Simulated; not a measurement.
**I on Pt(111): change of the work function**

Aim: the work function of Pt(111) at several coverages of I (top site), and the dipole that each adsorbate carries.

Main program and level: unnamed code; plane-wave DFT, PBE, built-in PAW.

Most raw output is cut from this account.

**1. The structure**

The cell holds 4 atoms: 4 Pt. Cell: a = 2.772 Å, b = 2.772 Å, c = 24.790 Å, α = 90.0°, β = 90.0°, γ = 60.0°. Vacuum lies along c.

**2. The clean slab**

The bare slab comes first, as the zero from which every change is counted. The two lowest layers are held at bulk places and the upper ones relax. The dipole correction removes the false field that a one-sided slab makes across the periodic vacuum, so each face gets a flat vacuum level of its own.

input.yaml

```yaml
crystal:
  lattice:
    - [2.7718585823, 0.0, 0.0]
    - [1.3859292911, 2.4004999479, 0.0]
    - [0.0, 0.0, 24.7896391657]
  atoms:
    - { symbol: Pt, position: [0.0, 0.0, 0.3630549013] }
    - { symbol: Pt, position: [0.3333333333, 0.3333333333, 0.4543516338] }
    - { symbol: Pt, position: [0.6666666667, 0.6666666667, 0.5456483662] }
    - { symbol: Pt, position: [0.0, 0.0, 0.6369450987] }
kpoints:
  mp_grid: { grid: [12, 12, 1] }
hamiltonian:
  xc: pbe
scf:
  occupations: { method: fermi_dirac, width: 0.1 }
  convergence: { dr2_threshold: 1.0e-08 }
efield:
  axis: 3
  dipole_correction: true
  ramp_position: 0.97
  ramp_width: 0.06
relax:
  f_tol: 0.02
  max_steps: 60
  constraints: [{ sites: [0, 1] }]
output:
  write_potential: true
  write_density: true
  volumetric_format: npy
```

Run with:

```sh
$ dft run input.yaml --threads 4 --pin off --max-ram 12288MiB --backend cpu --events-out ev --progress --plain --runs-dir out
```

It took 16 s on 4 threads of Arm Neoverse V1, shared host; peak memory 0.49 GiB.

Relaxation path:

```csv
step,energy less that of the first step (eV),largest force component (eV/Å)
1,0.0000,0.4882
2,-0.0114,0.3306
3,-0.0224,0.0711
4,-0.0228,0.0003
```

Forces are held to the 6 operations that the run works with; a distortion that breaks them can't arise in this run.

The atoms that moved most (Å):

```csv
atom,dx,dy,dz,length
Pt4,0.000,0.000,0.116,0.116
Pt3,0.000,0.000,0.044,0.044
```

Final coordinates:

```xyz
4
Lattice="2.7719 0.0000 0.0000 1.3859 2.4005 0.0000 0.0000 0.0000 24.7896" Properties=species:S:1:pos:R:3
Pt    0.0000    0.0000    9.0000
Pt    1.3859    0.8002   11.2632
Pt    2.7719    1.6003   13.5700
Pt    0.0000    0.0000   15.9055
```

Numbers from this step:

```
energy at zero smearing        : -50090.8990 eV
work function, upper face      : 5.703 eV
work function, lower face      : 5.672 eV
dipole along the normal        : -0.001156 e·Å
step between the vacuum levels : 0.03145 eV
```

Running mean over 2.263 Å of the planar mean; the ramp of the sawtooth is left out. The electron's electrostatic potential energy less the Fermi level by z:

```csv
z (Å),electron's electrostatic potential energy less the Fermi level (eV)
3.5,5.67
4.0,5.67
4.5,5.67
5.0,5.67
5.5,5.66
6.0,5.61
6.5,5.42
7.0,4.60
7.5,1.20
8.0,-4.97
8.5,-9.97
9.0,-11.6
9.5,-11.9
10.0,-12.1
10.5,-12.1
11.0,-12.2
11.5,-12.1
12.0,-11.8
12.5,-11.7
13.0,-11.9
13.5,-12.1
14.0,-11.8
14.5,-11.2
15.0,-11.2
15.5,-11.5
16.0,-11.3
16.5,-9.22
17.0,-3.69
17.5,2.21
18.0,4.90
18.5,5.51
19.0,5.66
19.5,5.69
20.0,5.70
20.5,5.70
21.0,5.70
21.5,5.70
```

The relaxation took 4 steps and lowered the energy by 0.023 eV; the largest force on the free atoms ends at 3.5e-4 eV/Å.

The work function of the upper face is 5.70 eV.

**3. Adsorbate added, k-mesh 4×4×1, coverage 0.111 ML**

System of this step: Pt36I (I/Pt(111)). The cell holds 37 atoms: 36 Pt and 1 I. Its edges and angles: a = 8.316 Å, b = 8.316 Å, c = 27.793 Å, α = 90.0°, β = 90.0°, γ = 60.0°. Vacuum lies along c.

The clean slab as it ended is repeated in the plane and the adsorbate is set on one face; the cell's size fixes the coverage, and the k-mesh shrinks with it to keep the sampling density about even. Adsorbate and upper layers relax, since the dipole depends on the height.

input.yaml

```yaml
crystal:
  lattice:
    - [8.3155757468, 1.0e-10, 0.0]
    - [4.1577878733, 7.2014998438, 0.0]
    - [0.0, 0.0, 27.7929934536]
  atoms:
    - { symbol: Pt, position: [0.0, 0.0, 0.3238226215] }
    - { symbol: Pt, position: [0.1111111111, 0.1111111111, 0.4052536865] }
    - { symbol: Pt, position: [0.2222222222, 0.2222222222, 0.488251565] }
    - { symbol: Pt, position: [0.0, 0.0, 0.5722842874] }
    - { symbol: Pt, position: [0.0, 0.3333333333, 0.3238226215] }
    - { symbol: Pt, position: [0.1111111111, 0.4444444444, 0.4052536865] }
    - { symbol: Pt, position: [0.2222222222, 0.5555555556, 0.488251565] }
    - { symbol: Pt, position: [0.0, 0.3333333333, 0.5722842874] }
    - { symbol: Pt, position: [0.0, 0.6666666667, 0.3238226215] }
    - { symbol: Pt, position: [0.1111111111, 0.7777777778, 0.4052536865] }
    - { symbol: Pt, position: [0.2222222222, 0.8888888889, 0.488251565] }
    - { symbol: Pt, position: [0.0, 0.6666666667, 0.5722842874] }
    - { symbol: Pt, position: [0.3333333333, 0.0, 0.3238226215] }
    - { symbol: Pt, position: [0.4444444444, 0.1111111111, 0.4052536865] }
    - { symbol: Pt, position: [0.5555555556, 0.2222222222, 0.488251565] }
    - { symbol: Pt, position: [0.3333333333, 0.0, 0.5722842874] }
    - { symbol: Pt, position: [0.3333333333, 0.3333333333, 0.3238226215] }
    - { symbol: Pt, position: [0.4444444444, 0.4444444444, 0.4052536865] }
    - { symbol: Pt, position: [0.5555555556, 0.5555555556, 0.488251565] }
    - { symbol: Pt, position: [0.3333333333, 0.3333333333, 0.5722842874] }
    - { symbol: Pt, position: [0.3333333333, 0.6666666667, 0.3238226215] }
    - { symbol: Pt, position: [0.4444444444, 0.7777777778, 0.4052536865] }
    - { symbol: Pt, position: [0.5555555556, 0.8888888889, 0.488251565] }
    - { symbol: Pt, position: [0.3333333333, 0.6666666667, 0.5722842874] }
    - { symbol: Pt, position: [0.6666666667, 0.0, 0.3238226215] }
    - { symbol: Pt, position: [0.7777777778, 0.1111111111, 0.4052536865] }
    - { symbol: Pt, position: [0.8888888889, 0.2222222222, 0.488251565] }
    - { symbol: Pt, position: [0.6666666667, 0.0, 0.5722842874] }
    - { symbol: Pt, position: [0.6666666667, 0.3333333333, 0.3238226215] }
    - { symbol: Pt, position: [0.7777777778, 0.4444444444, 0.4052536865] }
    - { symbol: Pt, position: [0.8888888889, 0.5555555556, 0.488251565] }
    - { symbol: Pt, position: [0.6666666667, 0.3333333333, 0.5722842874] }
    - { symbol: Pt, position: [0.6666666667, 0.6666666667, 0.3238226215] }
    - { symbol: Pt, position: [0.7777777778, 0.7777777778, 0.4052536865] }
    - { symbol: Pt, position: [0.8888888889, 0.8888888889, 0.488251565] }
    - { symbol: Pt, position: [0.6666666667, 0.6666666667, 0.5722842874] }
    - { symbol: I, position: [0.0, 0.0, 0.6761773785] }
kpoints:
  mp_grid: { grid: [4, 4, 1] }
hamiltonian:
  xc: pbe
scf:
  occupations: { method: fermi_dirac, width: 0.1 }
  convergence: { dr2_threshold: 1.0e-08 }
efield:
  axis: 3
  dipole_correction: true
  ramp_position: 0.97
  ramp_width: 0.06
relax:
  f_tol: 0.02
  max_steps: 60
  constraints:
    - { sites: [0, 1, 4, 5, 8, 9, 12, 13, 16, 17, 20, 21, 24, 25, 28, 29, 32, 33] }
output:
  bader: true
  write_potential: true
  write_density: true
  volumetric_format: npy
```

Wall time 15 min (4 threads); peak memory 8.9 GiB.

The steps of the relaxation:

```csv
step,energy less that of the first step (eV),largest force component (eV/Å)
1,0.0000,1.3706
2,-0.2242,0.8124
3,-0.1833,1.4719
4,-0.2649,0.2306
5,-0.2681,0.0095
```

Relaxation step 3 was tried and not accepted.

Forces are held to the 6 operations that the run works with; a distortion that breaks them can't arise in this run.

The atoms that moved most (Å):

```csv
atom,dx,dy,dz,length
I37,0.000,0.000,-0.243,0.243
Pt4,0.000,0.000,0.061,0.061
Pt35,0.005,0.003,0.015,0.016
Pt27,0.000,-0.006,0.015,0.016
Pt11,-0.005,0.003,0.015,0.016
Pt12,-0.008,-0.012,-0.005,0.016
Pt24,0.008,-0.012,-0.005,0.016
Pt28,-0.015,-0.001,-0.005,0.016
```

The relaxed structure:

```xyz
37
Lattice="8.3156 0.0000 0.0000 4.1578 7.2015 0.0000 0.0000 0.0000 27.7930" Properties=species:S:1:pos:R:3
Pt    0.0000    0.0000    9.0000
Pt    1.3859    0.8002   11.2632
Pt    2.7710    1.5999   13.5662
Pt    0.0000    0.0000   15.9662
Pt    1.3859    2.4005    9.0000
Pt    2.7719    3.2007   11.2632
Pt    4.1578    4.0018   13.5662
Pt    1.3926    2.4136   15.9003
Pt    2.7719    4.8010    9.0000
Pt    4.1578    5.6012   11.2632
Pt    5.5384    6.4044   13.5846
Pt    2.7638    4.7886   15.9003
Pt    2.7719    0.0000    9.0000
Pt    4.1578    0.8002   11.2632
Pt    5.5446    1.5999   13.5662
Pt    2.7866   -0.0008   15.9003
Pt    4.1578    2.4005    9.0000
Pt    5.5437    3.2007   11.2632
Pt    6.9293    4.0007   13.5644
Pt    4.1578    2.4005   15.9052
Pt    5.5437    4.8010    9.0000
Pt    6.9296    5.6012   11.2632
Pt    8.3156    6.4017   13.5644
Pt    5.5517    4.7886   15.9003
Pt    5.5437    0.0000    9.0000
Pt    6.9296    0.8002   11.2632
Pt    8.3156    1.5942   13.5846
Pt    5.5290   -0.0008   15.9003
Pt    6.9296    2.4005    9.0000
Pt    8.3156    3.2007   11.2632
Pt    9.7018    4.0007   13.5644
Pt    6.9229    2.4136   15.9003
Pt    8.3156    4.8010    9.0000
Pt    9.7015    5.6012   11.2632
Pt   11.0927    6.4044   13.5846
Pt    8.3156    4.8010   15.9108
I     0.0000    0.0000   18.5500
```

Numbers from this step:

| Property | Result |
| --- | --- |
| energy at zero smearing | -458331.7022 eV |
| work function, upper face | 5.611 eV |
| work function, lower face | 5.682 eV |
| dipole along the normal | 0.02350 e·Å |
| step between the vacuum levels | -0.07101 eV |

Running mean over 2.263 Å of the planar mean; the ramp of the sawtooth is left out. Electron's electrostatic potential energy less the Fermi level against z:

z (Å), electron's electrostatic potential energy less the Fermi level (eV) and a bar from the least value:
```
        4        5.7 ##############################
        5        5.7 ##############################
        6        5.6 ##############################
        7        4.6 ############################
        8       -5.0 ############
        9      -11.6 #
       10      -12.1 
       11      -12.2 
       12      -11.8 #
       13      -11.9 
       14      -11.8 #
       15      -11.2 ##
       16      -11.4 #
       17       -4.2 #############
       18        3.8 ###########################
       19        4.6 ############################
       20        5.2 #############################
       21        5.6 ##############################
       22        5.6 ##############################
       23        5.6 ##############################
       24        5.6 ##############################
```

The relaxation took 5 steps and lowered the energy by 0.27 eV; the largest force on the free atoms ends at 0.0095 eV/Å.

The covered face has 5.61 eV, -0.09 eV against the clean one; the bare back face has moved by +0.01 eV, a measure of how thin the slab is.

**4. Adsorbate added, k-mesh 6×6×1, coverage 0.25 ML**

System of this step: Pt16I (I/Pt(111)). The cell holds 17 atoms: 16 Pt and 1 I. Cell: a = 5.544 Å, b = 5.544 Å, c = 27.793 Å, α = 90.0°, β = 90.0°, γ = 60.0°. Vacuum lies along c.

Another coverage, to see how the dipoles act on each other as their distance changes.

input.yaml

```yaml
crystal:
  lattice:
    - [5.5437171645, 1.0e-10, 0.0]
    - [2.7718585822, 4.8009998959, 0.0]
    - [0.0, 0.0, 27.7929934536]
  atoms:
    - { symbol: Pt, position: [0.0, 0.0, 0.3238226215] }
    - { symbol: Pt, position: [0.1666666667, 0.1666666667, 0.4052536865] }
    - { symbol: Pt, position: [0.3333333333, 0.3333333333, 0.488251565] }
    - { symbol: Pt, position: [0.0, 0.0, 0.5722842874] }
    - { symbol: Pt, position: [0.0, 0.5, 0.3238226215] }
    - { symbol: Pt, position: [0.1666666667, 0.6666666667, 0.4052536865] }
    - { symbol: Pt, position: [0.3333333333, 0.8333333333, 0.488251565] }
    - { symbol: Pt, position: [0.0, 0.5, 0.5722842874] }
    - { symbol: Pt, position: [0.5, 0.0, 0.3238226215] }
    - { symbol: Pt, position: [0.6666666667, 0.1666666667, 0.4052536865] }
    - { symbol: Pt, position: [0.8333333333, 0.3333333333, 0.488251565] }
    - { symbol: Pt, position: [0.5, 0.0, 0.5722842874] }
    - { symbol: Pt, position: [0.5, 0.5, 0.3238226215] }
    - { symbol: Pt, position: [0.6666666667, 0.6666666667, 0.4052536865] }
    - { symbol: Pt, position: [0.8333333333, 0.8333333333, 0.488251565] }
    - { symbol: Pt, position: [0.5, 0.5, 0.5722842874] }
    - { symbol: I, position: [0.0, 0.0, 0.6761773785] }
kpoints:
  mp_grid: { grid: [6, 6, 1] }
hamiltonian:
  xc: pbe
scf:
  occupations: { method: fermi_dirac, width: 0.1 }
  convergence: { dr2_threshold: 1.0e-08 }
efield:
  axis: 3
  dipole_correction: true
  ramp_position: 0.97
  ramp_width: 0.06
relax:
  f_tol: 0.02
  max_steps: 60
  constraints: [{ sites: [0, 1, 4, 5, 8, 9, 12, 13] }]
output:
  bader: true
  dos: { projected: true, e_range: [-8, 4] }
  write_potential: true
  write_density: true
  volumetric_format: npy
  elf: true
```

The job ended after 3.3 min (4 threads; peak memory 3.2 GiB; 13 min of CPU time).

Relaxation path:

```csv
step,energy less that of the first step (eV),largest force component (eV/Å)
1,0.0000,1.4254
2,-0.2303,0.8652
3,-0.1911,1.5324
4,-0.2701,0.2241
5,-0.2731,0.0138
```

Relaxation step 3 was tried and not accepted.

Forces are held to the 6 operations that the run works with; a distortion that breaks them can't arise in this run.

The atoms that moved most (Å):

```csv
atom,dx,dy,dz,length
I17,0.000,0.000,-0.233,0.233
Pt4,0.000,0.000,0.073,0.073
Pt12,0.000,-0.001,-0.014,0.014
Pt8,-0.001,0.001,-0.014,0.014
Pt16,0.001,0.001,-0.014,0.014
Pt3,0.000,0.000,-0.011,0.011
Pt15,0.005,0.003,0.007,0.009
Pt7,-0.005,0.003,0.007,0.009
```

Final coordinates:

```xyz
17
Lattice="5.5437 0.0000 0.0000 2.7719 4.8010 0.0000 0.0000 0.0000 27.7930" Properties=species:S:1:pos:R:3
Pt    0.0000    0.0000    9.0000
Pt    1.3859    0.8002   11.2632
Pt    2.7719    1.6003   13.5590
Pt    0.0000    0.0000   15.9781
Pt    1.3859    2.4005    9.0000
Pt    2.7719    3.2007   11.2632
Pt    4.1530    4.0036   13.5774
Pt    1.3849    2.4011   15.8912
Pt    2.7719    0.0000    9.0000
Pt    4.1578    0.8002   11.2632
Pt    5.5437    1.5948   13.5774
Pt    2.7719   -0.0012   15.8912
Pt    4.1578    2.4005    9.0000
Pt    5.5437    3.2007   11.2632
Pt    6.9344    4.0036   13.5774
Pt    4.1589    2.4011   15.8912
I     0.0000    0.0000   18.5603
```

Numbers from this step:

```yaml
energy_at_zero_smearing: -207877.2078 eV
work_function_upper_face: 5.512 eV
work_function_lower_face: 5.689 eV
dipole_along_the_normal: 0.02596 e·Å
step_between_the_vacuum_levels: -0.1765 eV
```

The density of states has structure finer than the step of the table below, so its rows give means over 0.25 eV, whole bins alone (the curve runs from -8 to 1.98 eV). Peaks (eV: height): -4.780: 53.5, -3.370: 47.4, -3.130: 67.6, -2.980: 51.4, -2.200: 56.0, -2.080: 55.0, -0.240: 51.4.

Table of density of states by energy, zero at the Fermi level; means over each step:

```csv
energy (eV),density of states (states/eV a cell)
-7.75,2.05
-7.50,2.35
-7.25,2.52
-7.00,4.07
-6.75,10.3
-6.50,12.0
-6.25,13.9
-6.00,17.9
-5.75,26.2
-5.50,22.0
-5.25,15.4
-5.00,16.7
-4.75,22.3
-4.50,18.7
-4.25,23.8
-4.00,24.6
-3.75,27.5
-3.50,30.0
-3.25,35.2
-3.00,36.6
-2.75,23.9
-2.50,17.6
-2.25,28.6
-2.00,25.4
-1.75,22.0
-1.50,25.4
-1.25,25.4
-1.00,27.6
-0.75,24.4
-0.50,28.6
-0.25,34.8
0.00,29.6
0.25,17.0
0.50,11.3
0.75,5.66
1.00,6.16
1.25,2.73
1.50,3.86
1.75,7.45
```

Projected DOS per atom over height of the atomic layer and energy from the Fermi level. Layers: Pt4 Pt4 Pt4 Pt4 I from below.

Ten even steps from '0' (0.01 states/eV) to '9' (2.47 states/eV), each cell a mean:
```
11110
00000
11111
33331
78863
75578
75478
74475
64452
64453
84562
98894
66663
45652
44440
34440
46640
36530
24410
12210
00000
00000
```
Columns: height of the atomic layer (Å) from 9 to 18.6 (not evenly spaced); rows upwards: energy from the Fermi level (eV) from -7.96 to 1.95.

Electrostatic potential energy in the ca plane at fractional y = 0.000, with atoms of Pt and I within 0.2 Å of it. With pseudopotentials it is smooth inside the atoms' cores, unlike the true potential.

Ten even steps from '0' (-58 eV) to '9' (10 eV), each cell a mean:
```
02799999999999986000168679976899999999999999
26898888999888998422589766767999999999999999
78987667898657899877899987789999999999999999
89987447887546899988999999999999999999999999
78987667898657899877899999999999999999999999
26898888999888997312689999999999999999999999
02799999999999985000279999999999999999999999
02799999999999984000279999999999999999999999
04899889999889986100489999999999999999999999
57898778998777898645799999999999999999999999
89987557887546899888999999999999999999999999
89987557888546899888999998899999999999999999
57898778998777898645789876678999999999999999
04899889999889997200378768867999999999999999
01799999999999985000068679986899999999999999
```
Columns run along c (16.0 Å, from fractional 0.33 to 0.91 of the cell; values clipped at the 3rd and 97th percentile), rows up along a (5.5 Å). Atoms in or near the plane, at fractional coordinates: Pt at (0.57, 0.00), Pt at (0.57, 0.50), I at (0.67, 0.00).

Valence density in the ca plane at fractional y = 0.000, with atoms of Pt and I within 0.2 Å of it. It is the smooth field of the valence electrons, not physical close to the nuclei.

Ten steps, logarithmic in the rise over the least value, from '0' (0 e/Å³) to '9' (16 e/Å³), each cell a mean:
```
86322221111222224788743379973200000000000000
64322332212332223566532346642100000000000000
32223443223444222333321223321000000000000000
22224554223554321222211111110000000000000000
32223443223444222343210000000000000000000000
65322332212332224676421000000000000000000000
86422221111222225888631000000000000000000000
87422221111222235898731000000000000000000000
76322222112222224787531000000000000000000000
53223443222343223455310000000000000000000000
22224553223454322232210011110000000000000000
22224553223454322232211122221000000000000000
53223433222343222455422234432100000000000000
76322222112222224688632358853100000000000000
87422221111222124799743479974200000000000000
```
Columns run along c (16.0 Å, from fractional 0.33 to 0.91 of the cell), rows up along a (5.5 Å). Atoms in or near the plane, at fractional coordinates: Pt at (0.57, 0.00), Pt at (0.57, 0.50), I at (0.67, 0.00).

ELF in the ca plane at fractional y = 0.000, with atoms of Pt and I within 0.2 Å of it. It is the smooth field of the valence electrons, not physical close to the nuclei.

Ten even steps from '0' (0.00) to '9' (0.81), each cell a mean:
```
86432322112233323788636652357752000000000000
64322333222333323566535666678852000000000000
33223443333444322333323688999741000000000000
32234553333455322333321379998631000000000000
33223443333444323333321136776420000000000000
64322333222333234666531001232100000000000000
86432322112232235788642100000000000000000000
86432322112232235788742100000000000000000000
75322332222332234787632000110000000000000000
43323343223343223454321013554310000000000000
32234543333454322333321258998531000000000000
32234543333454322333322589999741000000000000
43323333223343323455434677889852000000000000
76322332222333323777635654468852000000000000
86432322112233323788636643457752000000000000
```
Columns run along c (16.0 Å, from fractional 0.33 to 0.91 of the cell), rows up along a (5.5 Å). Atoms in or near the plane, at fractional coordinates: Pt at (0.57, 0.00), Pt at (0.57, 0.50), I at (0.67, 0.00).

The relaxation took 5 steps and lowered the energy by 0.27 eV; the largest force on the free atoms ends at 0.014 eV/Å.

By hand: a sheet of dipoles makes a step −p/(ε₀A) in the electron's potential. With e/ε₀ = 180.95 V·Å, p = 0.02596 e·Å and A = 26.62 Å², that is −180.95 × (0.02596) / 26.62 = -0.177 eV, and the two vacuum levels of the run differ by -0.177 eV.

The covered face has 5.51 eV, -0.19 eV against the clean one; the bare back face has moved by +0.02 eV, a measure of how thin the slab is.

(Part 1 of 2 ends here.)

[Logs are printed without paths, hosts, clocks, repeated set-up lines and the standing remarks that a program may print on its own settings, such as how far it seeks lower states.]

[Hosts, paths, dates, database ids (printed as entryN), source tags and the programs' standing remarks are cut or masked in the printed files.]

[Maps of the electrostatic potential energy from the program leave out the sawtooth potential of an applied field or a dipole correction, so their vacuum need not be flat; planar profiles and work functions include it.]
